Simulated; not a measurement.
# Bi2Se3 quintuple layer monolayer in a perpendicular field, part 2 of 4

Aim: how the Bi2Se3 quintuple layer monolayer screens a field along its normal, and what the field does to its bands. A positive field points along +c.

Plane-wave DFT, PBE-D3(BJ), built-in PAW (set soft_1); PAW set soft_1 (the session's first sound run).

So far. Step 2 (Relaxing the slab): The lattice constant a goes from 4.190 to 4.125 Å.

**3. Single point, field 0**

A sawtooth potential applies the field, turning back in the middle of the vacuum. With the dipole correction the typed value is the field outside the slab. The induced dipole is small, so the SCF threshold is tight.

The cell differs from the one that the last finished run ended in (c 45.400 → 25.034 Å).

input.yaml

```yaml
crystal:
  lattice:
    - [4.1245829357, 0.0, 0.0]
    - [-2.0622914678, 3.5719936023, 0.0]
    - [0.0, 0.0, 25.0338831156]
  atoms:
    - { symbol: Se, position: [0.3333333333, 0.6666666667, 0.3595127435] }
    - { symbol: Bi, position: [0.6666666667, 0.3333333333, 0.4225994737] }
    - { symbol: Se, position: [0.0, 0.0, 0.5] }
    - { symbol: Bi, position: [0.3333333333, 0.6666666667, 0.5774005263] }
    - { symbol: Se, position: [0.6666666667, 0.3333333333, 0.6404872565] }
kpoints:
  mp_grid: { grid: [12, 12, 1] }
  band_path:
    path: [[0, 0, 0], [0.5, 0, 0], [0.33333333, 0.33333333, 0], [0, 0, 0]]
    npoints: 16
hamiltonian:
  xc: pbe
  dispersion: d3bj
  pseudopotentials: { kind: paw, paw: { folder: soft_1 } }
scf:
  occupations: { method: fermi_dirac, width: 0.02585 }
  convergence: { dr2_threshold: 1.0e-10 }
efield:
  axis: 3
  dipole_correction: true
  ramp_position: 0.97
  ramp_width: 0.06
  amplitude: 0
output:
  dos: { projected: true, e_range: [-6, 5] }
  bader: true
  write_potential: true
  write_density: true
  volumetric_format: npy
  elf: true
```

Command:

```console
> dft run input.yaml --threads 4 --pin off --max-ram 6144MiB --backend cpu --events-out ev --progress --plain --runs-dir out
```

Numbers of over 12 decimals in the logs are rounded to 6 here.

What it wrote:

```text
[...]
Crystal: 5 atoms, lattice volume = 368.824 Å³
Basis set: ecut = 420 eV, 7151 PW (Γ)
Bands: 47, of which v1, the nominal top of the filled ones, is band 39 counted from 1 (38 counted from 0)
Symmetry: 6 space group operations
k-points: 19 of 144 (time reversal used)
[...]
SCF iter   1: F=—  HF=-41210.118163 eV  |F-HF|=—  |Δ(HF+E_count)|=         —  Δρ=1.97e-2  dr2=3.85e0  ethr=3.10e-3  p=0.000 e·Å  D=5.73e-14 V/Å  ΔV_dip=-0.00 eV  dr2_dipole=1.71e-9  V_vac-E_F(+/−)=5.45/5.45 eV  ⟨swp⟩=9.6  Hψ=3970  notcnv=0
efield: sawtooth ramp at fractional position 0.9700 (set: `efield.ramp_position`, or a place that a band, a saddle search or an elastic batch's reference lends), width 0.0600; the density the first Hamiltonian is built on has a dipole p = 0.000 e·Å; the dipole correction subtracts the counter field D = 5.73e-14 V/Å, which shifts the + side's vacuum level by -0.00 eV against the − side's; the planar-averaged density in the ramp window peaks in size at 5.8e-6 e/Å³
[...]
SCF iter   2: F=—  HF=-41209.458112 eV  |F-HF|=—  |Δ(HF+E_count)|=   6.60e-1  Δρ=9.40e-3  dr2=2.00e0  ethr=3.10e-3  p=0.000 e·Å  D=8.92e-6 V/Å  ΔV_dip=-0.00 eV  dr2_dipole=1.12e-8  V_vac-E_F(+/−)=6.12/6.12 eV  ⟨swp⟩=3.0  Hψ=1490  notcnv=0  defer=27
[...]
SCF iter  14: F=-41209.252751 eV  HF=-41209.252751 eV  |F-HF|=2.18e-11  |Δ(HF+E_count)|=  8.00e-11  Δρ=6.02e-8  dr2=4.20e-11  ethr=1.00e-12  p=0.000 e·Å  D=4.60e-8 V/Å  ΔV_dip=-0.00 eV  dr2_dipole=7.98e-14  V_vac-E_F(+/−)=5.44/5.44 eV  ⟨swp⟩=12.0  Hψ=2796  notcnv=0
SCF 1 converged in 14 iterations: F = -41209.252751 eV  dr2 = 4.20e-11
[...]
NSCF: frozen V_eff on 49 k-points
efield: sawtooth ramp at fractional position 0.9700 (kept from the solve that this one continues, or follows in the run), width 0.0600; the density the first Hamiltonian is built on has a dipole p = 0.000 e·Å; the dipole correction subtracts the counter field D = 4.60e-8 V/Å, which shifts the + side's vacuum level by -0.00 eV against the − side's; the planar-averaged density in the ramp window peaks in size at 5.7e-6 e/Å³
[...]
SCF converged after 14 iterations
Free energy (F): -41209.252751 eV
[...]
Internal energy: -41209.252751 eV  (E = F + TS)
E sigma→0 (E₀):  -41209.252751 eV
Fermi energy:    0.037367 eV
Dipole field:    D = -0.000000 V/Å  (p = -0.000000 e·Å, saw-weighted, corrected)
Work function:   Φ+ = 5.4353 eV   Φ− = 5.4353 eV
Levels:          The Fermi level and band energies are counted from a zero that moves with the ramp; work functions are not
[...]
--- Band table (eV; the first three rows and the last of 19) ---
  k-point 0: bands = [... 35 lower, -1.2130, -1.1071, -1.1071, -0.8319, 0.4742, 1.7236, 1.7236, 2.2301, ... 4 higher]
  k-point 1: bands = [... 35 lower, -1.5525, -1.0717, -0.8758, -0.5279, 0.9091, 1.4779, 1.8361, 2.4464, ... 4 higher]
  k-point 2: bands = [... 35 lower, -1.7687, -1.0609, -0.8048, -0.5393, 1.2010, 1.9956, 2.0765, 2.4087, ... 4 higher]
  k-point 18: bands = [... 35 lower, -2.7567, -1.7956, -0.8757, -0.8757, 1.8374, 2.6387, 2.6387, 3.8973, ... 4 higher]
--- Bader charges: 5 sites ---
  site symbol  charge [e]  shift [e]
     0     Se     -0.6171     0.0000
     1     Bi      1.0394     0.0000
     2     Se     -0.8447     0.0000
     3     Bi      1.0395     0.0000
     4     Se     -0.6171     0.0000
  estimated error of the sums over rays = 2.6e-4 e
```

Elapsed: 29 s, on 4 threads of Arm Neoverse V1, shared host; peak memory 1 GiB; 1.9 min of CPU time.

Reading the cycles: dr2 is the Hartree energy of the density residual (eV), the measure of convergence; HF is the Harris–Foulkes estimate of the energy, which meets the free energy F at convergence.

This step gave:

- dipole along the normal: -4.77e-7 e·Å
- gap along the path: 0.9502 eV
- smallest direct gap along the path: 1.306 eV
- ionisation energy, upper face: 5.949 eV
- electron affinity, upper face: 4.998 eV
- gap, the smaller of path and mesh: 0.9452 eV

Running mean over a fixed 2.6 Å (it still follows the layers) of the planar mean; the ramp of the sawtooth is left out. Electron's electrostatic potential energy less the Fermi level against z:

z (Å), electron's electrostatic potential energy less the Fermi level (eV) and a bar from the least value:
```
      3.5       5.44 ##############################
      4.0       5.44 ##############################
      4.5       5.43 ##############################
      5.0       5.43 ##############################
      5.5       5.43 ##############################
      6.0       5.40 ##############################
      6.5       5.30 ##############################
      7.0       4.82 ############################
      7.5       3.79 #########################
      8.0       2.58 ######################
      8.5       0.91 #################
      9.0      -1.37 ###########
      9.5      -3.87 ####
     10.0      -5.19 
     10.5      -5.36 
     11.0      -5.06 #
     11.5      -4.05 ####
     12.0      -2.53 ########
     12.5      -1.47 ###########
     13.0      -2.42 ########
     13.5      -3.97 ####
     14.0      -5.01 #
     14.5      -5.35 
     15.0      -5.22 
     15.5      -4.00 ####
     16.0      -1.55 ###########
     16.5       0.77 #################
     17.0       2.48 ######################
     17.5       3.72 #########################
     18.0       4.76 ############################
     18.5       5.28 ##############################
     19.0       5.40 ##############################
     19.5       5.43 ##############################
     20.0       5.43 ##############################
     20.5       5.43 ##############################
     21.0       5.44 ##############################
     21.5       5.44 ##############################
```

The density of states has structure finer than the step of the table below, so its rows give means over 0.25 eV, whole bins alone (the curve runs from -6 to 2.41 eV). Peaks (eV: height): -3.770: 12.4, -2.640: 7.35, -1.590: 18.4, -0.840: 8.23, -0.570: 15.1, 1.860: 9.27, 2.050: 9.62.

The density of states by energy, zero at the Fermi level of the run, which the smearing sets inside the gap; means over each step:

energy (eV), density of states (states/eV a cell) and a bar:
```
    -5.50        0.0 
    -5.25        0.1 #
    -5.00        1.9 #########
    -4.75        2.0 ##########
    -4.50        1.5 #######
    -4.25        1.9 #########
    -4.00        2.5 ############
    -3.75        4.7 #######################
    -3.50        4.5 ######################
    -3.25        4.2 ####################
    -3.00        4.3 #####################
    -2.75        5.0 ########################
    -2.50        5.0 ########################
    -2.25        4.1 ####################
    -2.00        2.9 ##############
    -1.75        3.3 ################
    -1.50        6.2 ##############################
    -1.25        5.2 #########################
    -1.00        4.3 #####################
    -0.75        5.7 ###########################
    -0.50        3.1 ###############
    -0.25        0.0 
     0.00        0.0 
     0.25        0.0 
     0.50        0.0 
     0.75        0.1 #
     1.00        0.3 ##
     1.25        2.0 #########
     1.50        2.7 #############
     1.75        3.9 ###################
     2.00        5.3 #########################
     2.25        3.5 #################
```

Projected DOS per atom over height of the atomic layer and energy from the Fermi level. Layers: Se Bi Se Bi Se from below.

Ten even steps from '0' (0.00 states/eV) to '9' (2.02 states/eV), each cell a mean:
```
36063
37073
24042
01010
00000
00000
00000
20102
71717
60906
70807
41214
63336
63336
43434
44444
23432
11311
11211
01210
00000
00000
```
Columns: height of the atomic layer (Å) from 9 to 16.0 (not evenly spaced); rows upwards: energy from the Fermi level (eV) from -5.96 to 2.41.

The electronic bands at the labelled points (eV, zero at the Fermi level of the run, which the smearing sets inside the gap):

| point | band 36 | band 37 | band 38 | band 39 | band 40 | band 41 | band 42 | band 43 |
| --- | --- | --- | --- | --- | --- | --- | --- | --- |
| Γ | -1.25 | -1.14 | -1.14 | -0.87 | 0.44 | 1.69 | 1.69 | 2.19 |
| halfway | -1.75 | -1.46 | -1.15 | -0.54 | 1.20 | 2.23 | 2.28 | 2.90 |
| M | -2.29 | -1.57 | -1.31 | -1.09 | 1.21 | 2.34 | 2.36 | 3.08 |
| halfway | -2.66 | -1.59 | -1.21 | -0.80 | 1.84 | 2.01 | 2.64 | 3.54 |
| K | -2.79 | -1.83 | -0.91 | -0.91 | 1.80 | 2.60 | 2.60 | 3.86 |
| halfway | -2.07 | -1.39 | -0.76 | -0.71 | 1.71 | 1.93 | 2.46 | 2.80 |
| Γ | -1.25 | -1.14 | -1.14 | -0.87 | 0.44 | 1.69 | 1.69 | 2.19 |

ELF in the ca plane at fractional y = 0.333, with atoms of Bi and Se within 0.2 Å of it. It is the smooth field of the valence electrons, not physical close to the nuclei.

Ten even steps from '0' (0.00) to '9' (0.85), each cell a mean:
```
00000000000000001234433444322443111246888876
00000000000000000011234444542111001368889998
00000000000000000000234212442100001478635999
00000000000000000000234221453100001478413899
00000000000000000001234322442100001478646999
00000000000000000112234444432111001358889997
00000000000000001345543344323443212235788875
00000000000000013577764322236775323333444421
00000000000000125788875311147886333432110000
00000000000000124688875311147886333432211000
00000000000000013567764322235775323333455432
```
Columns run along c (16.0 Å, from fractional 0.07 to 0.71 of the cell), rows up along a (4.1 Å). Atoms in or near the plane, at fractional coordinates: Bi at (0.42, 0.67), Se at (0.64, 0.67).

Electrostatic potential energy in the ca plane at fractional y = 0.333, with atoms of Bi and Se within 0.2 Å of it. With pseudopotentials it is smooth inside the atoms' cores, unlike the true potential.

Values in eV, 6 rows by 16 columns, each cell a mean:
```
  5   5   5   5   5   5   4   1 -17 -15   2   3   2  -2 -10   2
  5   5   5   5   5   5   5  -3 -36 -33  -1   4   3  -9  -2  -6
  5   5   5   5   5   5   5  -2 -33 -31   0   4   3  -8  -8  -4
  5   5   5   5   5   5   4   2  -9  -7   2   3   1  -1  -4   3
  5   5   5   5   5   5   3   0   2   2   1   0  -4  -2   3   5
  5   5   5   5   5   5   4   1   1   1   1   1  -3  -1   3   5
```
Columns run along c (16.0 Å, from fractional 0.07 to 0.71 of the cell; values clipped at the 3rd and 97th percentile), rows up along a (4.1 Å). Atoms in or near the plane, at fractional coordinates: Bi at (0.42, 0.67), Se at (0.64, 0.67).

Valence density in the ca plane at fractional y = 0.333, with atoms of Bi and Se within 0.2 Å of it. It is the smooth field of the valence electrons, not physical close to the nuclei.

Ten steps, logarithmic in the rise over the least value, from '0' (0 e/Å³) to '9' (45 e/Å³), each cell a mean:
```
00000000000000000000001111100000000001111000
00000000000000000000001343210000000001232100
00000000000000000000013555310000000012586310
00000000000000000000013565410000000012698410
00000000000000000000013455310000000012476210
00000000000000000000001333200000000001222100
00000000000000000000000111000000000000111000
00000000000000000000000000000000000000000000
00000000000000000000100000000110001100000000
00000000000000000000000000000110001100000000
00000000000000000000000000000000000000000000
```
Columns run along c (16.0 Å, from fractional 0.07 to 0.71 of the cell), rows up along a (4.1 Å). Atoms in or near the plane, at fractional coordinates: Bi at (0.42, 0.67), Se at (0.64, 0.67).

The gap is 0.95 eV, with the valence edge 5.95 eV and the conduction edge 5.00 eV under the upper vacuum level. Spin-orbit coupling, left out in this run, matters for the bands of elements this heavy.

**4. Atoms held, field 0.1 V/Å**

Changes to input.yaml since step 3:

```diff
@@ -26,8 +26,6 @@
   dipole_correction: true
-  ramp_position: 0.97
-  ramp_width: 0.06
-  amplitude: 0
+  ramp_position: 0.9561
+  ramp_width: 0.0879
+  amplitude: 0.1
 output:
-  dos: { projected: true, e_range: [-6, 5] }
-  bader: true
   write_potential: true
@@ -35,2 +33 @@
   volumetric_format: npy
-  elf: true
```

What it wrote:

```text
[...]
Crystal: 5 atoms, lattice volume = 368.824 Å³
Basis set: ecut = 420 eV, 7151 PW (Γ)
Bands: 47, of which v1, the nominal top of the filled ones, is band 39 counted from 1 (38 counted from 0)
Symmetry: 6 space group operations
k-points: 19 of 144 (time reversal used)
[...]
k-point 0: bands = [... 35 lower, -1.2145, -1.1075, -1.1075, -0.8315, 0.4737, 1.7230, 1.7230, 2.2296, ... 4 higher]
  k-point 1: bands = [... 35 lower, -1.5530, -1.0721, -0.8767, -0.5280, 0.9085, 1.4773, 1.8355, 2.4458, ... 4 higher]
  k-point 2: bands = [... 35 lower, -1.7691, -1.0613, -0.8056, -0.5394, 1.2004, 1.9949, 2.0759, 2.4083, ... 4 higher]
  k-point 18: bands = [... 35 lower, -2.7519, -1.7961, -0.8771, -0.8754, 1.8368, 2.6340, 2.6422, 3.8968, ... 4 higher]
[key lines of the parts left out:]
SCF converged after 16 iterations
Free energy (F): -41209.256389 eV
Fermi energy:    0.036983 eV
Dipole field:    D = 0.035693 V/Å  (p = 0.072751 e·Å, saw-weighted, corrected)
```

Run time: 22 s. Hardware: 4 threads; peak memory 0.88 GiB; 87 s of CPU time.

The dipole is 0.0728 e·Å, and the gap 0.945 eV.

**5. Atoms held, field -0.1 V/Å**

Changes to input.yaml since step 4:

```diff
@@ -28,3 +28,3 @@
   ramp_width: 0.0879
-  amplitude: 0.1
+  amplitude: -0.1
 output:
```

What it wrote:

```text
[...]
Crystal: 5 atoms, lattice volume = 368.824 Å³
Basis set: ecut = 420 eV, 7151 PW (Γ)
Bands: 47, of which v1, the nominal top of the filled ones, is band 39 counted from 1 (38 counted from 0)
Symmetry: 6 space group operations
k-points: 19 of 144 (time reversal used)
[...]
k-point 0: bands = [... 35 lower, -1.2143, -1.1073, -1.1073, -0.8313, 0.4739, 1.7231, 1.7231, 2.2298, ... 4 higher]
  k-point 1: bands = [... 35 lower, -1.5528, -1.0719, -0.8765, -0.5278, 0.9087, 1.4775, 1.8357, 2.4460, ... 4 higher]
  k-point 2: bands = [... 35 lower, -1.7689, -1.0612, -0.8054, -0.5393, 1.2006, 1.9951, 2.0761, 2.4085, ... 4 higher]
  k-point 18: bands = [... 35 lower, -2.7517, -1.7960, -0.8769, -0.8752, 1.8370, 2.6341, 2.6423, 3.8969, ... 4 higher]
[key lines of the parts left out:]
SCF converged after 16 iterations
Free energy (F): -41209.256389 eV
Fermi energy:    0.037144 eV
Dipole field:    D = -0.035693 V/Å  (p = -0.072751 e·Å, saw-weighted, corrected)
```

The job ended after 22 s (4 threads; peak memory 0.88 GiB; 87 s of CPU time).

The dipole is -0.0728 e·Å, and the gap 0.945 eV.

**6. Atoms held, field 0.2 V/Å**

Changes to input.yaml since step 5:

```diff
@@ -28,3 +28,3 @@
   ramp_width: 0.0879
-  amplitude: -0.1
+  amplitude: 0.2
 output:
```

What it wrote:

```text
[...]
Crystal: 5 atoms, lattice volume = 368.824 Å³
Basis set: ecut = 420 eV, 7151 PW (Γ)
Bands: 47, of which v1, the nominal top of the filled ones, is band 39 counted from 1 (38 counted from 0)
Symmetry: 6 space group operations
k-points: 19 of 144 (time reversal used)
[...]
k-point 0: bands = [... 35 lower, -1.2185, -1.1083, -1.1083, -0.8302, 0.4723, 1.7214, 1.7214, 2.2282, ... 4 higher]
  k-point 1: bands = [... 35 lower, -1.5542, -1.0731, -0.8791, -0.5279, 0.9070, 1.4758, 1.8339, 2.4443, ... 4 higher]
  k-point 2: bands = [... 35 lower, -1.7701, -1.0625, -0.8078, -0.5398, 1.1988, 1.9929, 2.0743, 2.4071, ... 4 higher]
  k-point 18: bands = [... 35 lower, -2.7480, -1.7975, -0.8792, -0.8758, 1.8352, 2.6282, 2.6447, 3.8954, ... 4 higher]
[key lines of the parts left out:]
SCF converged after 15 iterations
Free energy (F): -41209.267303 eV
Fermi energy:    0.035989 eV
Dipole field:    D = 0.071397 V/Å  (p = 0.145526 e·Å, saw-weighted, corrected)
```

Run time: 21 s. Hardware: 4 threads; peak memory 0.88 GiB; 83 s of CPU time.

The dipole is 0.146 e·Å, and the gap 0.944 eV.

**7. Single point, field -0.2 V/Å**

Changes to input.yaml since step 6:

```diff
@@ -28,3 +28,3 @@
   ramp_width: 0.0879
-  amplitude: 0.2
+  amplitude: -0.2
 output:
```

What it wrote:

```text
[...]
Crystal: 5 atoms, lattice volume = 368.824 Å³
Basis set: ecut = 420 eV, 7151 PW (Γ)
Bands: 47, of which v1, the nominal top of the filled ones, is band 39 counted from 1 (38 counted from 0)
Symmetry: 6 space group operations
k-points: 19 of 144 (time reversal used)
[...]
k-point 0: bands = [... 35 lower, -1.2182, -1.1080, -1.1080, -0.8298, 0.4727, 1.7217, 1.7217, 2.2286, ... 4 higher]
  k-point 1: bands = [... 35 lower, -1.5539, -1.0727, -0.8788, -0.5276, 0.9073, 1.4761, 1.8343, 2.4446, ... 4 higher]
  k-point 2: bands = [... 35 lower, -1.7698, -1.0622, -0.8074, -0.5395, 1.1991, 1.9932, 2.0747, 2.4074, ... 4 higher]
  k-point 18: bands = [... 35 lower, -2.7477, -1.7972, -0.8789, -0.8754, 1.8355, 2.6286, 2.6450, 3.8957, ... 4 higher]
[key lines of the parts left out:]
SCF converged after 15 iterations
Free energy (F): -41209.267303 eV
Fermi energy:    0.036311 eV
Dipole field:    D = -0.071397 V/Å  (p = -0.145525 e·Å, saw-weighted, corrected)
```

Wall time 20 s (4 threads); peak memory 0.88 GiB; 79 s of CPU time.

The dipole is -0.146 e·Å, and the gap 0.944 eV.

**8. Atoms held, field 0.35 V/Å**

Changes to input.yaml since step 7:

```diff
@@ -26,6 +26,8 @@
   dipole_correction: true
-  ramp_position: 0.9561
-  ramp_width: 0.0879
-  amplitude: -0.2
+  ramp_position: 0.9327
+  ramp_width: 0.1347
+  amplitude: 0.35
 output:
+  dos: { projected: true, e_range: [-6, 5] }
+  bader: true
   write_potential: true
@@ -33 +35,2 @@
   volumetric_format: npy
+  elf: true
```

What it wrote:

```text
[...]
Crystal: 5 atoms, lattice volume = 368.824 Å³
Basis set: ecut = 420 eV, 7151 PW (Γ)
Bands: 47, of which v1, the nominal top of the filled ones, is band 39 counted from 1 (38 counted from 0)
Symmetry: 6 space group operations
k-points: 19 of 144 (time reversal used)
[...]
k-point 18: bands = [... 35 lower, -2.7438, -1.8011, -0.8839, -0.8779, 1.8309, 2.6177, 2.6464, 3.8916, ... 4 higher]
--- Bader charges: 5 sites ---
  site symbol  charge [e]  shift [e]
     0     Se     -0.6439     0.0000
     1     Bi      1.0434     0.0000
     2     Se     -0.8444     0.0000
     3     Bi      1.0350     0.0000
     4     Se     -0.5900     0.0000
  estimated error of the sums over rays = 2.6e-4 e
[key lines of the parts left out:]
SCF converged after 15 iterations
Free energy (F): -41209.297323 eV
Fermi energy:    0.033342 eV
Dipole field:    D = 0.124979 V/Å  (p = 0.254738 e·Å, saw-weighted, corrected)
```

Elapsed: 28 s, on 4 threads; peak memory 0.99 GiB; 1.9 min of CPU time.

The dipole is 0.255 e·Å, and the gap 0.943 eV.

(Continued in part 3 of 4.)

[Logs are printed without paths, hosts, clocks, repeated set-up lines and the standing remarks that a program may print on its own settings, such as how far it seeks lower states.]

[Hosts, paths, dates, database ids (printed as entryN), source tags and the programs' standing remarks are cut or masked in the printed files.]

[Maps of the electrostatic potential energy from the program leave out the sawtooth potential of an applied field or a dipole correction, so their vacuum need not be flat; planar profiles and work functions include it.]

[The density of states shown here was stored with 400 of the rows of the run's finer table, so its peaks can read low, often by over a quarter, or be missed, and its means over a window can be off by a tenth or more.]
